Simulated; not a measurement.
# V_N-V_Al (+2) in a 54-atom cell of AlN (F-43m), part 3 of 3

One charge state (+2) of a complex in AlN (F-43m), run in a cell of 54 host atoms with 1 N and 1 Al taken out.

Plane-wave PAW DFT, r2SCAN, HSE06 and PBE0; relaxation and single points of a defect supercell at fixed charge in a uniform background.

So far. Step 4 (Single point): Under HSE06 at the first k-point of a 2×2×2 shifted mesh, the highest filled state is spin down, spread over 6 of 52 atoms, and the lowest empty one, 1.65 eV above it, is spin down, spread over 5 of 52 atoms.

## 4. Single point (continued)

Level of this step: plane-wave PAW DFT, HSE06; single point of a supercell at fixed charge in a uniform background; PAW set soft_1.

Electrostatic potential energy in the ac plane at fractional y = 0.375, through the centre, with atoms of Al and N within 0.45 Å of it. With pseudopotentials it is smooth inside the atoms' cores, unlike the true potential.

Ten even steps from '_' (-29 eV) to '@' (13 eV), each cell a mean:
```
%%****%%@@%%****%%##++##%%@@%%++**%%**++##@@%%##++##
**++++##@@@@%%++++++++##%%@@%%##++++++++##%%@@%%**++
**++**%%@@@@@@%%##****##%%@@@@@@%%******%%%%@@@@%%##
**++**%%@@@@@@@@@@##++++%%@@@@@@@@%%**++##@@@@@@@@%%
++....**@@@@@@@@@@%%--__--##%%%%%%%%==__::##%%%%%%%%
**::__::%%@@@@@@@@@@++____++##****##++____--####****
++++====%%@@@@@@@@@@@@**==++**++++++**==..--**++++++
##++##%%@@@@@@@@@@@@@@@@%%%%##++####****######****%%
%%++**%%@@@@@@@@@@@@@@@@@@@@%%++**%%**++##@@%%##++##
++++**%%@@@@@@@@@@@@@@@@@@@@@@##++++++++##%%@@%%**++
****##%%@@@@@@@@@@@@@@@@@@@@@@@@%%******##%%@@@@%%##
##++**%%@@@@@@@@@@@@@@@@@@@@@@@@@@%%**++##%%@@@@@@%%
##::__--%%@@%%%%@@@@@@@@@@@@%%%%%%%%==__::##%%%%%%%%
##--____==%%####%%%%%%@@@@%%%%######==____--####****
++++--..==**++++**##%%%%%%%%##**++++++--..--**++++++
##++****##++++++++++##%%%%%%##**==++++++**####++**%%
%%++**%%%%**++****==**%%%%%%%%##==++##++**%%%%##++##
**++++##%%%%**++++++++%%%%@@%%%%**++++++++##%%%%**++
****##%%%%%%%%**++++**%%@@@@@@@@%%##++++++##%%%%%%##
##++**%%@@@@%%%%##**++**%%@@@@@@@@%%**++**%%%%%%@@%%
##::__--%%%%%%%%%%++__..++%%%%%%%%%%--__::##%%%%%%%%
##--____==##****##**..__..**##****##==____--####**##
++**--..==**++++++**++::::++**++++++**==..--****++++
##++########++##%%****######**++####++**####%%**++%%
```
Columns run along a (9.3 Å; values clipped at the 3rd and 97th percentile), rows up along c (9.3 Å). Atoms in or near the plane, at fractional coordinates: Al at (0.01, 0.00), N at (0.08, 0.09), Al at (0.00, 0.33), N at (0.08, 0.42), Al at (0.00, 0.67), N at (0.06, 0.76), Al at (0.33, 0.00), N at (0.42, 0.09), Al at (0.32, 0.32), N at (0.43, 0.76), Al at (0.67, 0.00), N at (0.75, 0.09), Al at (0.71, 0.32), N at (0.75, 0.42) and more.

Valence density in the ac plane at fractional y = 0.375, through the centre, with atoms of Al and N within 0.45 Å of it. It is the smooth field of the valence electrons, not physical close to the nuclei.

Ten even steps from '0' (0.0 e/Å³) to '9' (3.1 e/Å³), each cell a mean:
```
00001000000000000000000000
00000000000000000000000000
11100000012100000111000001
34310000024420000134210001
47731000015852000258621001
37851000003784100148962101
13541000001344200025763100
01221000000011100001222100
00000000000000000000011000
00000000000000000000000000
11100000000000000111000000
24310000000000000134210001
26852000000000000258621001
25984100000000000148952000
13575210000000000025753100
01233200000000000001332100
00011100000000000000111000
00000000000000000000000000
11100000111100000111100000
24320000134310000234210001
36852000148741000258621001
26994100137973100148952000
13675210013664100025752100
01222110001222100001222100
```
Columns run along a (9.3 Å), rows up along c (9.3 Å). Atoms in or near the plane, at fractional coordinates: Al at (0.01, 0.00), N at (0.08, 0.09), Al at (0.00, 0.33), N at (0.08, 0.42), Al at (0.00, 0.67), N at (0.06, 0.76), Al at (0.33, 0.00), N at (0.42, 0.09), Al at (0.32, 0.32), N at (0.43, 0.76), Al at (0.67, 0.00), N at (0.75, 0.09), Al at (0.71, 0.32), N at (0.75, 0.42) and more.

## 5. Single point on the relaxed structure, PBE0

PBE0 on the same structure is run to see how far the result rests on the functional.

File qp2_M2.hyb2/input.yaml:

```yaml
crystal:
  checkpoint: "../qp2_M2.hrelax.run"
  host: checkpoint
total_charge: 2
basis:
  ecutwfc: 420
  xc_grid: 2
hamiltonian:
  xc: pbe0
  pseudopotentials: { kind: paw, paw: { folder: soft_1 } }
kpoints:
  mp_grid: { grid: [2, 2, 2], shift: [0.5, 0.5, 0.5] }
magnetization:
  spin_polarized: true
  initial_magnetization: 2
  spin_locking: { lock_magnetization: hard }
scf:
  occupations: { method: fixed }
  max_iter: 100
output:
  forces: true
  charged_corrections:
    epsilon: 4.64
    static_epsilon: 8.51
    defect_position: [0.375, 0.375, 0.541667]
  eigenvalues: true
checkpoint:
  read: "../qp2_M2.hrelax.run"
  write: "../qp2_M2.hyb2.run"
  compress: false
  write_wavefunctions: false
  write_every: 100000
```

Command:

```console
dft run input.yaml --threads 8 --pin off --max-ram 18841MiB --backend cpu --events-out ev --progress --plain --runs-dir out
```

Numbers of over 12 decimals in the logs are rounded to 6 here.

Output:

```text
[...]
Warning: checkpoint.read: hamiltonian.xc differs: saved hse06, current pbe0; the SCF iterates under this deck's functional from the saved state
Warning: checkpoint.read: where the exact-exchange loop starts from the saved orbitals it accepts no state on its first cycle, because this run solves another Hamiltonian than the state is shown to have been converged in: a small first step does not show that [...]
[...]
Crystal: 52 atoms, lattice volume = 563.102 Å³
Basis set: ecut = 420 eV, 10969 PW (Γ), exchange–correlation on 128×128×128 points (8 copies of the dense FFT grid, shifted against one another)
Bands: 156, of which v1, the nominal top of the filled ones, is band 103 counted from 1 (102 counted from 0)
Symmetry: 1 space group operations
[...]
k-points: 4 of 8 (time reversal used)
[...]
Frozen-core exchange: fock
[...]
atom   2  N     -0.05999158    -0.06019195    -0.03747839
  [... 7 atoms left out ...]
  atom  10  N      0.03916315    -0.05816823    -0.07332297
  [... 1 atom left out ...]
  atom  12  N     -0.13101400     0.12055184     0.00372189
  [... 3 atoms left out ...]
  atom  16  N     -0.00962420    -0.03695946    -0.07857822
  [... 5 atoms left out ...]
  atom  22  N     -0.05785098     0.03892518    -0.07354348
  [... 1 atom left out ...]
  atom  24  N      0.12090643    -0.13100614     0.00373339
  [... 2 atoms left out ...]
  atom  27  Al     0.07363276     0.07391072     0.08381541
  atom  28  N     -0.13748795    -0.13773662    -0.19997875
  [... 2 atoms left out ...]
  atom  31  Al     0.00994382     0.11215407    -0.00820032
  atom  32  N     -0.01698406    -0.03651244    -0.01716350
  [... 10 atoms left out ...]
  atom  43  Al     0.11226389     0.01045701    -0.00852933
  [... 9 atoms left out ...]
  max |Σ_I F_I| component: 3.50e-4 eV/Å
[...]
E_corr1          = +2.170906  (monopole, q²α_M/2εL)
[...]
--- Band table (eV; the first three rows and the last of 8) ---
[...]
[... further k-points left out ...]
[key lines of the parts left out:]
Magnetization: 2.0000 μB (104.0000 up, 102.0000 down)
Free energy (F): -24054.491345 eV
Fermi energy:    6.571370 (↑ 5.226667, ↓ 6.571370) eV
```

It took 5.4 min on 8 threads of Arm Neoverse V2, shared host; peak memory 7.8 GiB; 41 min of CPU time.

Under PBE0 at a 2×2×2 shifted mesh the largest force component on this structure is 0.20 eV/Å, so it isn't at rest in these settings. Filled and empty levels lie 1.48 eV apart.

The largest moments in the atoms' spheres: N28 0.46, N12 0.43, N24 0.43, N46 0.05, N34 0.05, N52 0.04 μB.

## 6. Outcome

- charge: +2
- total moment: 2.00 μB, locked in the input
- energy gained in the first finished relaxation of this state as set up: 3.41 eV, from the randomly displaced start
- largest displacement from the ideal sites (HSE06): 0.36 Å, counted against the far atoms
- atoms nearest to the centre (HSE06): N 2.54, N 2.54, N 2.59, Al 2.71, Al 2.71, Al 2.72 Å
- highest filled state at the first k-point: spin down, spread over 6 of 52 atoms
- lowest empty state at the first k-point: 1.65 eV above it, spin down, spread over 5 of 52 atoms
- largest moment in an atom's sphere: 0.45 μB on N28, 2.6 Å from the centre; 2 others come within a tenth of that
- largest moment in an atom's sphere: 0.46 μB on N28, 2.6 Å from the centre; 2 others come within a tenth of that

In words: At charge +2 the cell relaxes by 3.41 eV from its start (a figure that depends in part on that start) in its first finished relaxation; after the last one (HSE06) atoms stand up to 0.36 Å from the ideal sites; at the first k-point the highest filled state is spread over 6 of 52 atoms and the lowest empty one lies 1.65 eV above it. The energy fell by 3.407 eV from the randomly displaced start; against the sites as typed, Al27 ends farthest off, by 0.35 Å, once the mean shift is taken out. Under HSE06, from the first step to the last the energy fell by 0.003 eV, and the largest move was 0.011 Å (Al31 and 1 other atom alike). Under HSE06 at a 2×2×2 shifted mesh the largest force component on this structure is 0.18 eV/Å, so it isn't at rest in these settings. Keep in mind: the structures are those of HSE06; force components of up to 0.20 eV/Å remain in a run at the final settings.

[Logs are printed without paths, hosts, clocks, repeated set-up lines and the standing remarks that a program may print on its own settings, such as how far it seeks lower states.]

[Hosts, paths, dates, database ids (printed as entryN), source tags and the programs' standing remarks are cut or masked in the printed files.]

[A defect's name tells the site on which it was built; relaxed atoms can leave that site.]

[For some hosts the program warned that the k-mesh of the response run may be too coarse for force constants and the static dielectric constant; such warnings are not shown here.]
